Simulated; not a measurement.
## What other settings do to the phonons of CaSnSe3 (model cell, started as cubic perovskite with Sn in the octahedra)

Which inputs matter for the phonons of CaSnSe3 (model cell, started as cubic perovskite with Sn in the octahedra), and which break the run?

Program: an electronic-structure code. Level of theory: DFT PBEsol, scalar-relativistic, plane waves, PAW; PAW set soft_1. Results are calculated unless marked as measured.

The structure was built from a prototype and need not be the compound's stable phase.

## (1) The structure

It takes space group Pm-3m (No. 221, cubic). The conventional cell has a = 5.209 Å, b = 5.209 Å, c = 5.209 Å, α = 90.00°, β = 90.00°, γ = 90.00°. Ca has 12 Se at 3.68 Å nearest. Nearest to Sn lie 6 Se at 2.60 Å. Se has 2 Sn at 2.60 Å and 4 Ca at 3.68 Å nearest. Farther neighbours and most contacts between anions are not listed.

## (2) Linear response at the zone centre

The cell comes from relaxations at this level that are not shown. The zone centre comes first: it holds the modes that light can see, as far as symmetry allows. No field response is asked, since the mesh shows no gap.

input.yaml

```yaml
crystal:
  lattice:
    - [5.2086939713, 0.0, 0.0]
    - [0.0, 5.2086939713, 0.0]
    - [0.0, 0.0, 5.2086939713]
  atoms:
    - { symbol: Ca, position: [0.0, 0.0, 0.0] }
    - { symbol: Sn, position: [0.5, 0.5, 0.5] }
    - { symbol: Se, position: [0.5, 0.5, 0.0] }
    - { symbol: Se, position: [0.5, 0.0, 0.5] }
    - { symbol: Se, position: [0.0, 0.5, 0.5] }
kpoints:
  mp_grid: { grid: [8, 8, 8] }
hamiltonian:
  xc: pbesol
  pseudopotentials: { kind: paw, paw: { folder: soft_1 }, xc_functional: pbe }
scf:
  occupations: { method: methfessel_paxton, width: 0.2 }
output:
  eigenvalues: true
phonons:
  method: dfpt
```

Started as:

```bash
$ dft run input.yaml --threads 4 --pin off --max-ram 16384MiB --backend cpu --events-out ev --progress --plain --runs-dir out
```

Numbers of over 12 decimals in the logs are rounded to 6 here.

Output:

```text
zone centre: on kpoints.mp_grid the ground state, and the responses unless they are solved on pairs of k-points, stand on 125 of the mesh's 512 k-points, reduced under 8 symmetry operations, with k and −k counted as one. Each operation leaves every solved displacement unchanged or reverses it
Engine: dft, aarch64-unknown-linux-gnu
Pseudopotentials: kind: paw
Pseudopotential: Ca, paw, valence charge 10, recommended cutoff 420 eV (normal), soft_1/Ca.paw
Pseudopotential: Sn, paw, valence charge 14, recommended cutoff 420 eV (normal), soft_1/Sn.paw
Pseudopotential: Se, paw, valence charge 16, recommended cutoff 420 eV (normal), soft_1/Se.paw
Functional definition: PBEsol
  exchange = pbesol_x
  correlation = pbesol_c
Crystal: 5 atoms, lattice volume = 141.314 Å³
Basis set: ecut = 420 eV, 2777 PW (Γ), exchange–correlation on 72×72×72 points (8 copies of the dense FFT grid, shifted against one another)
Bands: 44, of which v1, the nominal top of the filled ones, is band 36 counted from 1 (35 counted from 0)
Symmetry: 48 space group operations
k-points: 125 of 512 (irreducible under 8 space group operations)
Non-local potential: Ca, projectors of the file, l = 0: 3, l = 1: 2, l = 2: 2
Non-local potential: Sn, projectors of the file, l = 0: 2, l = 1: 2, l = 2: 2, l = 3: 1
Non-local potential: Se, projectors of the file, l = 0: 2, l = 1: 2, l = 2: 3, l = 3: 1
PAW form: soft (Blöchl's): semilocal exchange-correlation on the pseudo side does not see the compensation charge
PAW frozen core: Ca, regenerated for the run's functional, and the local potential with it (the file was generated under x = pbe(κ = 0.804, μ = 0.219515), c = pbe(β = 0.066725))
PAW frozen core: Sn, regenerated for the run's functional, and the local potential with it (the file was generated under x = pbe(κ = 0.804, μ = 0.219515), c = pbe(β = 0.066725))
PAW frozen core: Se, regenerated for the run's functional, and the local potential with it (the file was generated under x = pbe(κ = 0.804, μ = 0.219515), c = pbe(β = 0.066725))
PAW one-centre angular grid: Ca, 110 points (default); XC on 64 Gauss nodes
PAW one-centre angular grid: Sn, 590 points (default); XC on 64 Gauss nodes
PAW one-centre angular grid: Se, 590 points (default); XC on 64 Gauss nodes
Initial density: superposition of atomic densities (chi_scale 0.1, normalization cell, long waves kept (reshape's long-wave potential 0.01 eV rms))
Initial wavefunctions: pseudopotential atomic-orbital guess
Functional: x = pbesol(κ = 0.804, μ = 0.123457), c = pbesol(β = 0.046)
SCF iter   1: F=—  HF=-24020.183600 eV  |F-HF|=—  |Δ(HF+E_count)|=         —  Δρ=4.38e-2  dr2=5.59e0  ethr=3.10e-3  ⟨swp⟩=8.3  Hψ=23969  notcnv=0
preconditioner: auto → Kerker (q_TF=auto, 2.438 Å⁻¹)  [metal: Δε(μ)=0.071 eV  Ē_g=6.640 eV  σ=0.200 eV  W_gap=0.28  n_scr=32 (ndim 8)  ℏωp=15.3 eV  f_vac=0.000  D(μ)=2.23/eV (n_scr^D=6)]
SCF iter   2: F=—  HF=-24019.068906 eV  |F-HF|=—  |Δ(HF+E_count)|=    1.11e0  S|Δr|=    0.00e0  Δρ=1.71e-2  dr2=6.73e-1  ethr=3.10e-3  ⟨swp⟩=3.0  Hψ=10824  notcnv=0  defer=100
SCF iter   3: F=—  HF=-24018.892331 eV  |F-HF|=—  |Δ(HF+E_count)|=   1.77e-1  S|Δr|=    0.00e0  Δρ=7.99e-3  dr2=1.62e-1  ethr=9.35e-4  ⟨swp⟩=2.2  Hψ=9636  notcnv=0  defer=103
SCF iter   4: F=—  HF=-24018.851763 eV  |F-HF|=—  |Δ(HF+E_count)|=   4.06e-2  S|Δr|=    0.00e0  Δρ=2.21e-3  dr2=1.83e-2  ethr=2.26e-4  ⟨swp⟩=2.4  Hψ=9900  notcnv=0  defer=103
SCF iter   5: F=—  HF=-24018.845971 eV  |F-HF|=—  |Δ(HF+E_count)|=   5.79e-3  S|Δr|=    0.00e0  Δρ=1.19e-3  dr2=3.59e-3  ethr=2.54e-5  ⟨swp⟩=2.0  Hψ=10401  notcnv=0  defer=100
SCF iter   6: F=—  HF=-24018.845056 eV  |F-HF|=—  |Δ(HF+E_count)|=   9.14e-4  S|Δr|=    0.00e0  Δρ=2.68e-4  dr2=3.34e-4  ethr=4.98e-6  ⟨swp⟩=2.0  Hψ=8062  notcnv=0  defer=101
SCF iter   7: F=—  HF=-24018.845002 eV  |F-HF|=—  |Δ(HF+E_count)|=   5.44e-5  S|Δr|=    0.00e0  Δρ=1.04e-4  dr2=5.59e-5  ethr=4.64e-7  ⟨swp⟩=1.9  Hψ=7218  notcnv=0  defer=101
SCF iter   8: F=—  HF=-24018.844992 eV  |F-HF|=—  |Δ(HF+E_count)|=   9.74e-6  S|Δr|=    0.00e0  Δρ=4.32e-5  dr2=9.16e-6  ethr=7.76e-8  ⟨swp⟩=2.7  Hψ=10044  notcnv=0  defer=101
SCF iter   9: F=—  HF=-24018.844991 eV  |F-HF|=—  |Δ(HF+E_count)|=   1.64e-6  S|Δr|=    0.00e0  Δρ=1.28e-5  dr2=3.67e-7  ethr=1.27e-8  ⟨swp⟩=2.5  Hψ=7895  notcnv=0  defer=101
SCF iter  10: F=—  HF=-24018.844990 eV  |F-HF|=—  |Δ(HF+E_count)|=   3.62e-7  S|Δr|=    0.00e0  Δρ=3.38e-6  dr2=1.67e-8  ethr=5.09e-10  ⟨swp⟩=2.0  Hψ=9882  notcnv=0  defer=107
SCF iter  11: F=—  HF=-24018.844990 eV  |F-HF|=—  |Δ(HF+E_count)|=   1.61e-8  S|Δr|=    0.00e0  Δρ=6.02e-7  dr2=4.18e-10  ethr=2.32e-11  ⟨swp⟩=2.0  Hψ=7915  notcnv=0  defer=107
SCF iter  12: F=—  HF=-24018.844990 eV  |F-HF|=—  |Δ(HF+E_count)|=  4.91e-10  S|Δr|=    0.00e0  Δρ=1.37e-7  dr2=3.30e-11  ethr=1.00e-12  ⟨swp⟩=2.0  Hψ=9829  notcnv=0  defer=107
SCF iter  13: F=-24018.844990 eV  HF=-24018.844990 eV  |F-HF|=3.64e-12  |Δ(HF+E_count)|=  3.64e-11  S|Δr|=    0.00e0  Δρ=4.31e-8  dr2=4.65e-12  ethr=1.00e-12  ⟨swp⟩=12.0  Hψ=29694  notcnv=0
SCF 1 converged in 13 iterations: F = -24018.844990 eV  dr2 = 4.65e-12
  greatest PAW one-centre occupation: 1.000 electrons in one spin orbital (limit 2), on the Se atom at site 4 (counted from 0), in its partial waves of l = 2
DFPT response loops at Γ: preconditioner auto → Kerker (q_TF=auto, 2.438 Å⁻¹) (partly filled bands, converged f_vac=0.024); β = 1.00, the filter's whole step (`scf.mixing.beta` (0.50) is not read by the response loops under this deck's `scf.mixing.preconditioner`; to damp them name `kerker` or `kerker_dos`, under which they read `scf.mixing.beta`, and type it under 1.00, their step now; both keys bind the ground state too); Broyden in place of MSR1
SCF converged after 13 iterations
Stability not checked: this state was not tested for a lower state beside it, because cold or Methfessel-Paxton smearing, or corrected tetrahedra, fill the levels in a way that the test cannot read (fill_not_monotonic; see scf.lower_state_search)
Free energy (F): -24018.844990 eV
Harris-Foulkes:  -24018.844990 eV  (|F-HF|=3.64e-12)
Internal energy: -24018.838258 eV  (E = F + TS)
E sigma→0 (E₀):  -24018.843307 eV
Entropy (-TS):   -0.006733 eV (-1.347 meV/atom)
Fermi energy:    7.051500 eV
--- Per-component energies (eV) ---
  E_band       = -1464.012310
  E_kinetic    = 752.948683
  E_local      = -10836.481086  (includes V_loc(G=0)·N_el)
  E_nonlocal   = -820.543455
  E_hartree    = 5457.193413
  E_xc         = -504.375947
  E_vxc        = -508.549214  (∫ρ·V_xc dr)
  E_paw        = -11399.711034  (= ΣΔE_a)
  E_vpaw       = -965.773359  (= ΣTr[D̂ρ^β])
  E_aug_tail   = -0.000794  (compensation charges beyond the density's cutoff)
  E_ewald      = -6671.297027
  E_core_change = 3.428989  (= ΣΔE_core)
  E_smearing   = -0.006733  (= −TS)
  E_closure    = -0.000000  (closes the sum)
  Σ components = -24018.844990   (vs F -24018.844990, Δ=0.00e0)
--- Band table (eV; the first three rows and the last of 125) ---
  k-point 0: bands = [... 32 lower, 6.0934, 6.0934, 6.2174, 6.2174, 6.2174, 8.4943, 9.3452, 9.3452, ... 4 higher]
  k-point 1: bands = [... 32 lower, 5.9909, 5.9909, 6.0729, 6.1747, 6.1747, 8.8612, 9.4324, 9.5343, ... 4 higher]
  k-point 2: bands = [... 32 lower, 5.7110, 5.7269, 6.1264, 6.1264, 6.1929, 9.5651, 9.7253, 9.7596, ... 4 higher]
  k-point 124: bands = [... 32 lower, 6.1844, 7.3829, 7.3829, 7.3829, 8.6684, 9.1843, 9.1843, 9.1843, ... 4 higher]
--- Phonons (Γ-DFPT): 4 representative perturbations + reference, on 125 of 512 k-points (Σ response iterations 12) ---
  k mesh reduced under 8 symmetry operations, with k and −k counted as one. Each operation leaves every solved displacement unchanged or reverses it
  ASR residual: 3.136e-5 → 0.000e0 eV/Å²; symmetrization residual: 2.730e-5 eV/Å²
  ASR residual per site (eV/Å²): 1.21e-5 2.85e-5 3.14e-5 3.14e-5 3.14e-5
  Γ frequencies (cm⁻¹): -117.34 -117.34 -117.34 -71.60 -71.60 -71.60 -32.47 -32.47 -32.47 0.00 0.00 0.00 234.97 234.97 234.97
  non-analytic LO–TO correction: not included (Born effective charges unavailable; polar crystals: no LO–TO splitting at Γ)
```

It took 95 s on 4 threads of Arm Neoverse V2, shared host; peak memory 2.5 GiB; 6.1 min of CPU time.

Numbers from this step:

```yaml
volume_per_atom: 28.26 Å³
gap_on_the_k_mesh: 0 eV
sum_rule_residual_before_enforcement: 3.14e-5 eV/Å²
point_group: m-3m
highest_optical_mode_at_the_zone_centre_no_lo_to_term: 235.0 cm⁻¹
lowest_optical_zone_centre_mode: -117.3 cm⁻¹
```

Patterns of degenerate modes are one choice out of their space. The modes at Γ (shares of kinetic energy by element, %) (negative means imaginary):

```tsv
mode	frequency (cm⁻¹)	symmetry	Ca %	Sn %	Se %
1	-117.3	T1u	67	2	31
2	-117.3	T1u	67	2	31
3	-117.3	T1u	67	2	31
4	-71.6	T2u	0	0	100
5	-71.6	T2u	0	0	100
6	-71.6	T2u	0	0	100
7	-32.5	T1u	23	42	35
8	-32.5	T1u	23	42	35
9	-32.5	T1u	23	42	35
10	0.0	acoustic	10	30	60
11	0.0	acoustic	10	30	60
12	0.0	acoustic	10	30	60
13	235.0	T1u	0	26	74
14	235.0	T1u	0	26	74
15	235.0	T1u	0	26	74
```

Displacements in mode 3 (-117.3 cm⁻¹), the largest set to 1:
```
Ca1  0.00  0.08  1.00
Sn2  0.00  0.01  0.11
Se3  0.00 -0.03  0.01
Se4  0.00  0.00 -0.34
Se5  0.00 -0.03 -0.34
```

Displacements in mode 9 (-32.5 cm⁻¹), the largest set to 1:
```
Ca1  0.08 -0.18 -1.00
Sn2 -0.07  0.14  0.79
Se3  0.05 -0.10  0.42
Se4  0.05  0.07 -0.55
Se5 -0.04 -0.10 -0.55
```

Before it was imposed, the acoustic sum rule was missed by 3.1e-5 eV/Å². Small misses are needed for a sound result but don't prove that mesh and cutoff are converged. The lowest optical mode is imaginary, 117.3i cm⁻¹, so the energy falls along it.

## (3) Response at finite wavevector

Stability and thermal properties need the whole zone. Linear response on a 2×2×2 q mesh gives force constants as far as a supercell of that size would.

Edit input.yaml of step 2 so:

```diff
@@ -22 +22,8 @@
   method: dfpt
+  qmesh: [2, 2, 2]
+  temperatures: { t_max: 1000, t_step: 50 }
+  qpath:
+    path:
+      - [[0.0, 0.0, 0.0], [0.0, 0.5, 0.0], [0.5, 0.5, 0.0], [0.0, 0.0, 0.0], [0.5, 0.5, 0.5], [0.0, 0.5, 0.0]]
+      - [[0.5, 0.5, 0.5], [0.5, 0.5, 0.0]]
+    npoints: 10
```

Output:

```text
[...]
Crystal: 5 atoms, lattice volume = 141.314 Å³
Basis set: ecut = 420 eV, 2777 PW (Γ), exchange–correlation on 72×72×72 points (8 copies of the dense FFT grid, shifted against one another)
Bands: 44, of which v1, the nominal top of the filled ones, is band 36 counted from 1 (35 counted from 0)
Symmetry: 48 space group operations
k-points: 35 of 512
[...]
SCF iter   1: F=—  HF=-24020.183689 eV  |F-HF|=—  |Δ(HF+E_count)|=         —  Δρ=4.38e-2  dr2=5.60e0  ethr=3.10e-3  ⟨swp⟩=8.7  Hψ=6771  notcnv=0
[...]
SCF iter  13: F=-24018.844990 eV  HF=-24018.844990 eV  |F-HF|=7.28e-12  |Δ(HF+E_count)|=  2.91e-11  S|Δr|=    0.00e0  Δρ=4.31e-8  dr2=4.62e-12  ethr=1.00e-12  ⟨swp⟩=11.8  Hψ=8244  notcnv=0
SCF 1 converged in 13 iterations: F = -24018.844990 eV  dr2 = 4.62e-12
[...]
iter 1 solved again at ethr=9.31e-8 eV; its pass at ethr=3.10e-3 eV (dr2=6.70e-5 eV) is discarded
SCF iter   1: F=—  HF=-24018.844990 eV  |F-HF|=—  |Δ(HF+E_count)|=         —  Δρ=5.30e-7  dr2=6.46e-10  ethr=9.31e-8  ⟨swp⟩=3.9  Hψ=11248  notcnv=0
eigensolver tolerance schedule: the retry pair's looser diagonalisation over-reported the residual by 103733.42 of it (diagonalisation noise at an unbounded share of the residual, at the tolerance the schedule requests for it); recorded, not acted on — ethr = c·dr2/N_el stays at c = 1.0e-1
[...]
SCF iter   2: F=—  HF=-24018.844990 eV  |F-HF|=—  |Δ(HF+E_count)|=   6.89e-7  S|Δr|=    0.00e0  Δρ=8.44e-7  dr2=2.18e-9  ethr=1.00e-12  ⟨swp⟩=4.2  Hψ=4693  notcnv=0
[...]
SCF iter   6: F=-24018.844990 eV  HF=-24018.844990 eV  |F-HF|=1.46e-11  |Δ(HF+E_count)|=  1.09e-11  S|Δr|=    0.00e0  Δρ=1.25e-8  dr2=1.88e-13  ethr=1.00e-12  ⟨swp⟩=3.5  Hψ=4951  notcnv=0
SCF 2 converged in 6 iterations: F = -24018.844990 eV  dr2 = 1.88e-13
[...]
phonons: the bands overlap, so this run is a metal and interpolates without the dipole-dipole term. If the crystal is really an insulator or semiconductor, its LO-TO splitting is missing
NSCF: frozen V_eff on 35 k-points
WARN: eigensolver did not converge (k=1): 1 band(s) unlocked after 20 sweeps at ethr=1.19e-12 eV (storage-precision floor; scheduled 1.00e-12 eV) (lowest unlocked band 43, counted from 0; max residual 9.75e-6 eV among the unlocked bands, 9.75e-6 eV over every band; other slots of this pass that fall short are told together in one closing line; warning suppressed until the next SCF loop or pass starts)
[...]
DFPT response loops at q = (0, 0, 0) (fractional): preconditioner auto → Kerker (q_TF=auto, 2.438 Å⁻¹) (partly filled bands, converged f_vac=0.024); β = 1.00, the filter's whole step (`scf.mixing.beta` (0.50) is not read by the response loops under this deck's `scf.mixing.preconditioner`; to damp them name `kerker` or `kerker_dos`, under which they read `scf.mixing.beta`, and type it under 1.00, their step now; both keys bind the ground state too); Broyden in place of MSR1
[...]
SCF converged after 13 iterations
[...]
Free energy (F): -24018.844990 eV
[...]
Internal energy: -24018.838258 eV  (E = F + TS)
E sigma→0 (E₀):  -24018.843307 eV
Entropy (-TS):   -0.006733 eV (-1.347 meV/atom)
Fermi energy:    7.051500 eV
[...]
--- Band table (eV; the first three rows and the last of 35) ---
  k-point 0: bands = [... 32 lower, 6.0934, 6.0934, 6.2174, 6.2174, 6.2174, 8.4943, 9.3452, 9.3452, ... 4 higher]
  k-point 1: bands = [... 32 lower, 5.9909, 5.9909, 6.0729, 6.1747, 6.1747, 8.8612, 9.4324, 9.5343, ... 4 higher]
  k-point 2: bands = [... 32 lower, 5.7110, 5.7269, 6.1264, 6.1264, 6.1929, 9.5651, 9.7253, 9.7596, ... 4 higher]
  k-point 34: bands = [... 32 lower, 6.1844, 7.3829, 7.3829, 7.3829, 8.6684, 9.1843, 9.1843, 9.1843, ... 4 higher]
--- Phonons (Γ-DFPT): 4 representative perturbations + reference (Σ response iterations 12) ---
  ASR residual: 3.395e-5 → 0.000e0 eV/Å²; symmetrization residual: 2.582e-5 eV/Å²
  ASR residual per site (eV/Å²): 1.55e-5 3.17e-5 3.40e-5 3.40e-5 3.40e-5
[...]
--- Phonons (arbitrary-q DFPT): 4 irreducible q on the 2×2×2 mesh ---
  q = [0.0000, 0.0000, 0.0000] (star 1, of the zone-centre solve; hermiticity 4.48e-6, symmetrization 1.25e-11): -117.34 -117.34 -117.34 -71.60 -71.60 -71.60 -32.47 -32.47 -32.47 0.00 0.00 0.00 234.97 234.97 234.97
  q = [0.0000, 0.0000, -0.5000] (star 3, 9 solved perturbations in 975 linear systems a pass and spin channel, the states on 125 of 512 k-point pairs; hermiticity 2.48e-6, symmetrization 3.16e-9): -107.04 -107.04 -75.76 -69.72 -69.72 -68.45 -66.70 -37.60 -37.60 29.42 29.42 161.60 202.73 235.29 235.29
[...]
sum rule: each row above includes the acoustic sum rule's correction from the zone centre's row sums; it moved no ω² by more than (0.34 cm⁻¹)²
  mesh force constants: q→R imaginary residual 3.43e-18; ASR residual 3.395e-5 → 0.000e0 eV/Å²; symmetrization residual 7.105e-15 eV/Å²
  interpolated dispersion: 62 rows × 15 modes
  density of states and harmonic sums: on the 12×12×12 q-mesh, interpolated from the force constants of a 2×2×2 supercell (no non-analytic term)
  largest difference from the sums on the solved wave vectors: F 6.71e-2 eV, S 1.08e-4 and C_V 4.06e-5 eV/K
  zero-point energy: 0.064288 eV/cell   skipped modes (ω ≤ 0): 629, of them read as no rigid motion or as one in doubt: 626 (7.402e0 modes/cell left out, lowest -117.82 cm⁻¹)   left out of the sums: 4.94e-1 of the cell's modes: C_V's classical limit lies that fraction below 3 k_B per atom; for a crystal, a wire or a layer, F and S can be off by more, and a phonons.interpolated_qmesh denser along its periods is the remedy for the sampling
```

It took 7 min on 4 threads; peak memory 2.1 GiB; 27 min of CPU time.

This step gave:

| Quantity | Value |
| --- | --- |
| sum-rule residual before enforcement | 3.40e-5 eV/Å² |
| lowest frequency on the path | -117.8 cm⁻¹ |
| highest frequency on the path or at a solved wavevector | 236.1 cm⁻¹ |
| lowest mode on the q mesh (acoustic modes at Γ apart) | -117.8 cm⁻¹ |

Frequencies (cm⁻¹) solved at each irreducible wavevector; negative means imaginary. Frequencies by wavevector, by row:

```tsv
q in reciprocal lattice units	star	mode 1	mode 2	mode 3	mode 4	mode 13	mode 14	mode 15
0 0 0	1	-117.3	-117.3	-117.3	-71.6	235	235	235
0 0 -0.5	3	-107	-107	-75.8	-69.7	202.7	235.3	235.3
0 -0.5 -0.5	3	-114.3	-114.3	-92.7	-78.7	190.5	218.2	235.8
-0.5 -0.5 -0.5	1	-117.8	-117.8	-117.8	-96.8	188.8	188.8	233.3
```

Symmetry leaves 4 wavevectors to solve. The lowest mode among them, the acoustic zeros apart, lies at q = (-0.5, -0.5, -0.5) and is imaginary, 117.8i cm⁻¹, so the energy falls along it.

[end of part 1 of 2]

[Logs are printed without paths, hosts, clocks, repeated set-up lines and the standing remarks that a program may print on its own settings, such as how far it seeks lower states.]

[Hosts, paths, dates, database ids (printed as entryN), source tags and the programs' standing remarks are cut or masked in the printed files.]
